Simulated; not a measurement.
## GeH6CI3N (CH3NH3GeI3): a band-gap study from PBEsol to G0W0 at the band limit

Wanted: the gap of GeH6CI3N (CH3NH3GeI3) by functionals, hybrids and G0W0, carried to the basis limit, with what remains uncertain.

Main program and level: unnamed code; density functionals, hybrids, G0W0, plane waves, PAW.

Most raw output is cut from this account.

The structure was built from a prototype and need not be the compound's stable phase.

In doubt: the program warns that the response may not be converged on this k-mesh (step 5), which bears on dielectric and field responses; masses and optical values from hybrid runs of this build are listed as unsure (step 8), which bears on the screening that GW takes from such a start.

## 1. Starting point

The cell holds 12 atoms: 1 C, 1 N, 6 H, 1 Ge and 3 I. Its edges and angles: a = 5.874 Å, b = 5.946 Å, c = 5.868 Å, α = 88.1°, β = 88.7°, γ = 84.4°.

The structure was relaxed with PBEsol-D3(BJ). The runs that relaxed it are not among those shown. Spin-orbit coupling is left out unless a step names it. The default PAW set here is soft_2. Its files were made with PBE.

## 2. PBEsol bands

Levels along a band path, at the cheap level, show where the edges lie and whether the meshes to come will hold them.

This step: DFT, PBEsol, plane waves, PAW.

Contents of input.yaml:

```yaml
crystal:
  lattice:
    - [5.8668316077, 0.2883030652, 0.0662740025]
    - [0.2883030652, 5.9385653728, 0.0962838686]
    - [0.0662740025, 0.0962838686, 5.8672506988]
  atoms:
    - { symbol: C, position: [0.9269170889, 0.9146527793, 0.9831184323] }
    - { symbol: "N", position: [0.0781424511, 0.0960660543, 0.0098946862] }
    - { symbol: H, position: [1.0335207602, 0.7540610316, 0.9619979637] }
    - { symbol: H, position: [0.1842379779, 1.1124707428, 0.8664981039] }
    - { symbol: H, position: [0.8220526717, -0.0454106832, 0.8317094623] }
    - { symbol: H, position: [-0.0165304885, 0.2508014888, 0.0333257572] }
    - { symbol: H, position: [0.8162231621, -0.0956235813, 0.1358389744] }
    - { symbol: H, position: [0.1835625679, 1.0652022878, 0.1509816534] }
    - { symbol: Ge, position: [0.518353722, 0.5167532441, 0.5316610556] }
    - { symbol: I, position: [0.5133267614, 0.4709631545, 0.0010423275] }
    - { symbol: I, position: [0.4460134129, -0.0165903174, 0.5018875215] }
    - { symbol: I, position: [-0.0156379097, 0.475868373, 0.4917495274] }
kpoints:
  mp_grid: { grid: [4, 4, 4] }
  band_path:
    path:
      - [[0.0, 0.0, 0.0], [0.5, 0.0, 0.0], [0.5, 0.5, 0.0], [0.0, 0.0, 0.0], [0.5, 0.5, 0.5], [0.5, 0.0, 0.0]]
      - [[0.5, 0.5, 0.0], [0.5, 0.5, 0.5]]
    npoints: 10
hamiltonian:
  xc: pbesol
scf:
  occupations: { method: fermi_dirac, width: 0.02 }
  n_extra_bands: 8
output:
  eigenvalues: true
  write_density: true
  write_potential: true
  elf: true
  volumetric_format: npy
```

Launch:

```
dft run input.yaml --threads 3 --pin off --max-ram 92160MiB --backend cuda --events-out ev --progress --plain --runs-dir out --devices 1 --max-vram 13GiB  # rebuilt from the run's record
```

Elapsed: 7.9 s, on 1 × NVIDIA H100 80GB HBM3 (shared by 6 runs) with 3 threads of AMD EPYC 7R13 (Zen 3), shared host; peak memory 1.1 GiB; 13 s of CPU time.

Numbers from this step:

```
filled bands         : 40
gap                  : 0.8518 eV
valence top at       : R
conduction bottom at : k = (0.500, 0.500, 0.450)
least direct gap     : 0.8799 eV
```

The gap is indirect, with the least direct gap 0.03 eV higher.

Electronic bands along the path, in eV, zero at the top of the highest nominally filled band:

```csv
point,band 37,band 38,band 39,band 40,band 41,band 42,band 43,band 44
Γ,-1.71,-1.68,-1.57,-1.33,3.01,3.46,3.97,4.10
halfway,-1.84,-1.71,-1.61,-1.52,3.22,3.61,3.79,4.26
X,-2.07,-1.80,-1.61,-0.97,1.70,3.82,3.94,4.62
halfway,-1.96,-1.77,-1.41,-0.83,1.53,3.05,4.24,4.41
M,-2.10,-1.97,-0.95,-0.53,1.25,1.62,4.49,4.60
halfway,-1.86,-1.74,-1.47,-1.17,2.83,3.26,3.63,4.24
Γ,-1.71,-1.68,-1.57,-1.33,3.01,3.46,3.97,4.10
halfway,-1.86,-1.46,-1.31,-1.18,2.69,2.96,3.31,3.92
R,-1.26,-1.03,-1.00,0.00,0.88,0.97,1.22,3.77
halfway,-1.63,-1.42,-1.37,-0.78,1.39,2.84,3.13,4.26
X,-2.07,-1.80,-1.61,-0.97,1.70,3.82,3.94,4.62
jump to M,-2.10,-1.97,-0.95,-0.53,1.25,1.62,4.49,4.60
halfway,-1.59,-1.41,-0.98,-0.44,1.07,1.43,3.07,4.09
R,-1.26,-1.03,-1.00,0.00,0.88,0.97,1.22,3.77
```

Valence density in the ab plane at fractional z = 0.001, with atoms of C and N and H and I within 0.2 Å of it. It is the smooth field of the valence electrons, not physical close to the nuclei.

Ten steps, logarithmic in the rise over the least value, from '0' (0 e/Å³) to '9' (17 e/Å³), each cell a mean:
```
4321000000012455
4310000000002455
4310000000001245
4310000000000123
3210001111100012
1100012333210000
0000123565320000
0000135898421000
0000135898531000
0000124687421000
2100012344321011
4310001222110013
5532000011000014
6653100000000014
6664100000000124
5553100000001334
```
Columns run along a (5.9 Å), rows up along b (5.9 Å). Atoms in or near the plane, at fractional coordinates: C at (0.93, 0.91), N at (0.08, 0.10), H at (0.98, 0.25), I at (0.51, 0.47).

Electrostatic potential energy in the ab plane at fractional z = 0.001, with atoms of C and N and H and I within 0.2 Å of it. With pseudopotentials it is smooth inside the atoms' cores, unlike the true potential.

Values in eV, 16 rows by 16 columns, each cell a mean:
```
-23  -3   2   5   7   8   9   9   9   9   9   8   4 -17 -45 -47
-27   0   6   7   8   9   9   9   9   9   9   8   4 -16 -45 -47
-14   0   6   8   9   9   9   9   9   9   9   9   6  -1 -19 -26
-24 -11   5   8   9   9   9   9   9   9   9   9   8   6   3  -2
 -9  -4   6   8   9   8   7   5   5   7   8   9   9   9   8   5
  6   6   8   9   8   6   0  -7  -8  -3   4   8   9   9   9   8
  8   8   9   9   7   1 -11 -12  -9 -13  -7   4   8   9   9   9
  9   9   9   9   6  -4 -13   4   9   0 -13  -1   7   9   9   9
  8   9   9   9   7  -3 -13   5   9   5 -12  -4   6   8   8   8
  6   7   8   9   8   2 -11  -9   1  -6 -13  -1   7   8   7   6
 -1   5   7   8   8   6   0 -10 -12 -12  -5   4   7   7   4  -3
-24   0   5   7   8   8   7   4   1   2   5   7   8   7   2 -24
-26 -20  -7   4   7   8   8   8   8   8   8   9   8   7   3 -12
-38 -46 -34  -4   5   8   9   9   9   9   9   9   8   7   4  -5
-41 -47 -41  -9   5   7   8   9   9   9   9   9   8   5   2  -7
-22 -35 -23  -1   5   7   8   9   9   9   9   8   6  -1 -16 -18
```
Columns run along a (5.9 Å; values clipped at the 3rd and 97th percentile), rows up along b (5.9 Å). Atoms in or near the plane, at fractional coordinates: C at (0.93, 0.91), N at (0.08, 0.10), H at (0.98, 0.25), I at (0.51, 0.47).

## 3. PBEsol+SOC

Spin-orbit coupling can split or shift the edges; a non-collinear run measures by how much.

This step: DFT, PBEsol with spin-orbit coupling, plane waves, PAW.

Edit input.yaml of step 2 so:

```diff
@@ -22,5 +22,8 @@
     path:
-      - [[0.0, 0.0, 0.0], [0.5, 0.0, 0.0], [0.5, 0.5, 0.0], [0.0, 0.0, 0.0], [0.5, 0.5, 0.5], [0.5, 0.0, 0.0]]
-      - [[0.5, 0.5, 0.0], [0.5, 0.5, 0.5]]
-    npoints: 10
+      - [0.0, 0.0, 0.0]
+      - [0.5, 0.0, 0.0]
+      - [0.5, 0.5, 0.0]
+      - [0.5, 0.5, 0.5]
+      - [0.5, 0.5, 0.45]
+    npoints: 1
 hamiltonian:
@@ -29,8 +32,7 @@
   occupations: { method: fermi_dirac, width: 0.02 }
-  n_extra_bands: 8
+  n_extra_bands: 16
+magnetization:
+  noncollinear: true
+  spin_orbit: true
 output:
   eigenvalues: true
-  write_density: true
-  write_potential: true
-  elf: true
-  volumetric_format: npy
```

It took 17 s on 1 × NVIDIA H100 80GB HBM3 (shared by 6 runs) with 3 threads; peak memory 1.1 GiB.

This step gave:

```yaml
gap: 0.7102 eV
valence_top_at: R
conduction_bottom_at: k = (0.500, 0.500, 0.450)
least_direct_gap: 0.7567 eV
```

The gap stands −0.14 eV against PBEsol.

## 4. HSE06

The screened hybrid is the usual rung above semilocal functionals: a quarter of exact exchange, cut off beyond a few ångström.

This step: DFT, HSE06, plane waves, PAW.

Edit input.yaml of step 3 so:

```diff
@@ -29,9 +29,6 @@
 hamiltonian:
-  xc: pbesol
+  xc: hse06
 scf:
-  occupations: { method: fermi_dirac, width: 0.02 }
-  n_extra_bands: 16
-magnetization:
-  noncollinear: true
-  spin_orbit: true
+  occupations: { method: fixed }
+  n_extra_bands: 8
 output:
```

The job ended after 66 s (1 × NVIDIA H100 80GB HBM3 (shared by 6 runs) with 3 threads; peak memory 2 GiB).

This step gave:

| Property | Result |
| --- | --- |
| gap | 1.224 eV |
| valence top at | R |
| conduction bottom at | R |
| least direct gap | 1.224 eV |

The gap stands +0.37 eV against PBEsol.

## 5. Dielectric tensor

ε∞ sets how strongly the crystal screens. Perturbation theory gives it with local fields and without a sum over empty bands.

This step: dielectric response by perturbation theory, PBEsol, plane waves, PAW.

Edit input.yaml of step 4 so:

```diff
@@ -20,16 +20,6 @@
   mp_grid: { grid: [4, 4, 4] }
-  band_path:
-    path:
-      - [0.0, 0.0, 0.0]
-      - [0.5, 0.0, 0.0]
-      - [0.5, 0.5, 0.0]
-      - [0.5, 0.5, 0.5]
-      - [0.5, 0.5, 0.45]
-    npoints: 1
 hamiltonian:
-  xc: hse06
+  xc: pbesol
 scf:
   occupations: { method: fixed }
-  n_extra_bands: 8
-output:
-  eigenvalues: true
+dielectric: {}
```

The job ended after 3.2 min (1 × NVIDIA H100 80GB HBM3 (shared by 6 runs) with 3 threads; peak memory 17 GiB).

Numbers from this step:

* stated error of ε∞: 0.089

One over ε∞ averages 0.13, well under the quarter of exact exchange in PBE0, which by this rule of thumb may open the gap too far.

High-frequency dielectric tensor:

```
 8.18 -0.12  0.08
-0.12  7.35  0.01
 0.08  0.01  8.51
```

## 6. G0W0, 4×4×4 mesh, 215 empty bands, screening to 60 eV

G0W0 replaces the xc potential by the self-energy, built once from these orbitals. Only a window of levels is corrected, while the sums run over the empty bands that the input names.

This step: G0W0 on PBEsol, plane waves, PAW.

Edit input.yaml of step 5 so:

```diff
@@ -24,2 +24,7 @@
   occupations: { method: fixed }
-dielectric: {}
+gw:
+  n_empty_bands: 215
+  ecut_chi: 60
+  qp_bands: [v4, c4]
+  qp_kpoints: band_edges
+  screening: { model: contour_deformation }
```

Run time: 75 s. Hardware: 1 × NVIDIA H100 80GB HBM3 (shared by 6 runs) with 3 threads; peak memory 2.1 GiB.

This step gave:

```yaml
bands_summed: 255
rpa_eps_infinity_on_this_mesh_eigenvalues: 9.001, 11.65, 13.71
plane_waves_in_the_screening_matrix: 215
g0w0_gap_on_the_mesh: 1.143 eV
k_of_the_valence_top: -0.5, -0.5, -0.5
k_of_the_conduction_bottom: -0.5, -0.5, -0.5
starting_gap_on_the_mesh: 0.8799 eV
least_direct_g0w0_gap_on_the_computed_points: 1.143 eV
```

The gap on the mesh goes from 0.88 eV to 1.14 eV, a correction of +0.26 eV. Between the two edge states, bare exchange in place of the xc potential would open the gap by 3.60 eV, and correlation takes back 3.34 eV. The start differs from the 0.85 eV found before because this mesh misses an edge.

## 7. G0W0, 4×4×4 mesh, 850 empty bands, screening to 150 eV

Another rung: the empty bands reach about as high as the screening cutoff, so the two stay in balance.

Edit input.yaml of step 6 so:

```diff
@@ -25,4 +25,4 @@
 gw:
-  n_empty_bands: 215
-  ecut_chi: 60
+  n_empty_bands: 850
+  ecut_chi: 150.0
   qp_bands: [v4, c4]
```

Elapsed: 6.7 min, on 1 × NVIDIA H100 80GB HBM3 (shared by 6 runs) with 3 threads; peak memory 7.8 GiB; 11 min of CPU time.

Numbers from this step:

```
bands summed                                 : 890
RPA ε∞ on this mesh (eigenvalues)            : 8.979, 11.63, 13.69
plane waves in the screening matrix          : 835
q-points in the mesh                         : 64
G0W0 gap on the mesh                         : 1.314 eV
k of the valence top                         : -0.5, -0.5, -0.5
k of the conduction bottom                   : -0.5, -0.5, -0.5
starting gap on the mesh                     : 0.8799 eV
Z at the valence top                         : 0.7539
Z at the conduction bottom                   : 0.7518
least direct G0W0 gap on the computed points : 1.314 eV
```

Against the run with 4×4×4 mesh, 215 empty bands, screening to 60 eV, the gap moves by +0.17 eV.

Limits: finite bands, cutoff and mesh; no spin-orbit coupling; coarse k mesh. v1 is the top filled band, c1 the lowest empty one. The levels before and after the correction (eV, zero at the valence-band top of each column):

```csv
,conduction bottom,valence top
Kohn-Sham,0.88,0.00
G0W0,1.31,0.00
```

```csv
,level,occupation,energy (eV)
Kohn-Sham,(-0.5 -0.5 -0.5) v4,2,-1.259
Kohn-Sham,(-0.5 -0.5 -0.5) v3,2,-1.028
Kohn-Sham,(-0.5 -0.5 -0.5) v2,2,-1.001
Kohn-Sham,(-0.5 -0.5 -0.5) v1,2,0.000
Kohn-Sham,(-0.5 -0.5 -0.5) c1,0,0.880
Kohn-Sham,(-0.5 -0.5 -0.5) c2,0,0.971
Kohn-Sham,(-0.5 -0.5 -0.5) c3,0,1.217
Kohn-Sham,(-0.5 -0.5 -0.5) c4,0,3.773
G0W0,(-0.5 -0.5 -0.5) v4,2,-1.732
G0W0,(-0.5 -0.5 -0.5) v3,2,-1.485
G0W0,(-0.5 -0.5 -0.5) v2,2,-1.469
G0W0,(-0.5 -0.5 -0.5) v1,2,0.000
G0W0,(-0.5 -0.5 -0.5) c1,0,1.314
G0W0,(-0.5 -0.5 -0.5) c2,0,1.503
G0W0,(-0.5 -0.5 -0.5) c3,0,1.750
G0W0,(-0.5 -0.5 -0.5) c4,0,4.548
```

How the two edges are built up, in eV (the quasiparticle level is the starting level plus Σx plus Σc less Vxc):

```csv
run,edge,start,Σx,Σc,Vxc,Z,QP
255 bands,valence top,4.93,-15.65,0.49,-15.30,0.76,5.08
255 bands,conduction bottom,5.81,-9.42,-2.85,-12.68,0.75,6.22
890 bands,valence top,4.93,-15.65,-0.02,-15.30,0.75,4.56
890 bands,conduction bottom,5.81,-9.42,-3.19,-12.68,0.75,5.88
```

## 8. G0W0@HSE06, 4×4×4 mesh, 395 empty bands, screening to 90 eV

The same correction from a different start measures what one shot leaves open. Bands and cutoff are not those of the step before, so part of the change comes from them.

This step: G0W0 on HSE06, plane waves, PAW.

Edit input.yaml of step 7 so:

```diff
@@ -21,3 +21,3 @@
 hamiltonian:
-  xc: pbesol
+  xc: hse06
 scf:
@@ -25,4 +25,4 @@
 gw:
-  n_empty_bands: 850
-  ecut_chi: 150.0
+  n_empty_bands: 395
+  ecut_chi: 90
   qp_bands: [v4, c4]
```

Wall time 4.9 min (1 × NVIDIA H100 80GB HBM3 (shared by 6 runs) with 3 threads); peak memory 4 GiB.

This step gave:

* bands summed: 435
* RPA ε∞ on this mesh (eigenvalues): 6.424, 7.814, 8.726
* plane waves in the screening matrix: 405
* G0W0 gap on the mesh: 1.493 eV
* k of the valence top: -0.5, -0.5, -0.5
* k of the conduction bottom: -0.5, -0.5, -0.5
* starting gap on the mesh: 1.224 eV
* least direct G0W0 gap on the computed points: 1.493 eV

Against the run with 4×4×4 mesh, 850 empty bands, screening to 150 eV on PBEsol, the gap moves by +0.18 eV, while the start moved by +0.34 eV.

## 9. The ladder

Times are wall times on 1 × NVIDIA H100 80GB HBM3 (shared by 6 runs) with 3 threads of AMD EPYC 7R13 (Zen 3), shared host, good to a factor of about two. G0W0 rows are gaps on the mesh, lowered by the amount that the mesh misses the start's edges, a rough step that assumes the same correction there.

```csv
level,gap (eV),least direct gap (eV),time
PBEsol,0.85,0.88,7.9 s
PBEsol+SOC,0.71,0.76,17 s
HSE06,1.22,1.22,66 s
G0W0@PBEsol (215 empty bands),1.11,-,75 s
G0W0@PBEsol (850 empty bands),1.29,-,6.7 min
G0W0@HSE06 (395 empty bands),1.49,-,4.9 min
```

## 10. Adding up the best estimate

```csv
term,eV,running total (eV)
"G0W0 on the mesh, top rung",1.314,1.314
"to the limit, by a line in one over the bands through the two top rungs",+0.069,1.383
band edges off the mesh,−0.028,1.355
"spin-orbit change, from PBEsol",−0.142,1.213
```

## 11. Outcome

```json
{
  "PBEsol gap": "0.85 eV, indirect (only 28 meV under the direct gap)",
  "HSE06": "1.22 eV",
  "G0W0, top rung on the mesh": "1.31 eV",
  "best estimate, G0W0@PBEsol with spin-orbit change": "1.21 eV",
  "GW settings of the top rung": "4×4×4 mesh, 850 empty bands, screening to 150 eV",
  "known limits": "one-shot GW, static lattice; one k mesh, untested; coarse k mesh"
}
```

**Reading.** The best estimate for G0W0@PBEsol is 1.21 eV, indirect (only 46 meV under the direct gap) by PBEsol+SOC, against 0.71 eV at the start (both with spin-orbit coupling). The limit rests on the two highest rungs, unchecked by another pair. Among the functionals HSE06 comes nearest: −0.13 eV from the estimate without its spin-orbit term (1.35 eV). The RPA ε∞ on the GW mesh averages 11.4 against 8.0 from perturbation theory, which takes a denser mesh of its own: the GW mesh overstates the screening, which tends to leave the correction low. All runs took 18 min, 73 % of it in G0W0. The 4×4×4 mesh is coarse for this cell (its supercell is 23 Å along the shortest edge). The RPA ε∞ on it, from the PBEsol start, is 8.98, 11.63 and 13.69; such meshes misread the long-range screening, most where the gap is narrow.

[Paths, hosts, dates, memory and timing lines, banners, echoed tables and standing remarks are left out of the program output.]

[Logs are printed without paths, hosts, clocks, repeated set-up lines and the standing remarks that a program may print on its own settings, such as how far it seeks lower states.]

[Runs of the session that timed out or met a known fault of the program may be left out.]

[Cells called generated may have been cut or substituted from an entry of the Crystallography Open Database or the Materials Project.]

[Hosts, paths, dates, database ids (printed as entryN), source tags and the programs' standing remarks are cut or masked in the printed files.]
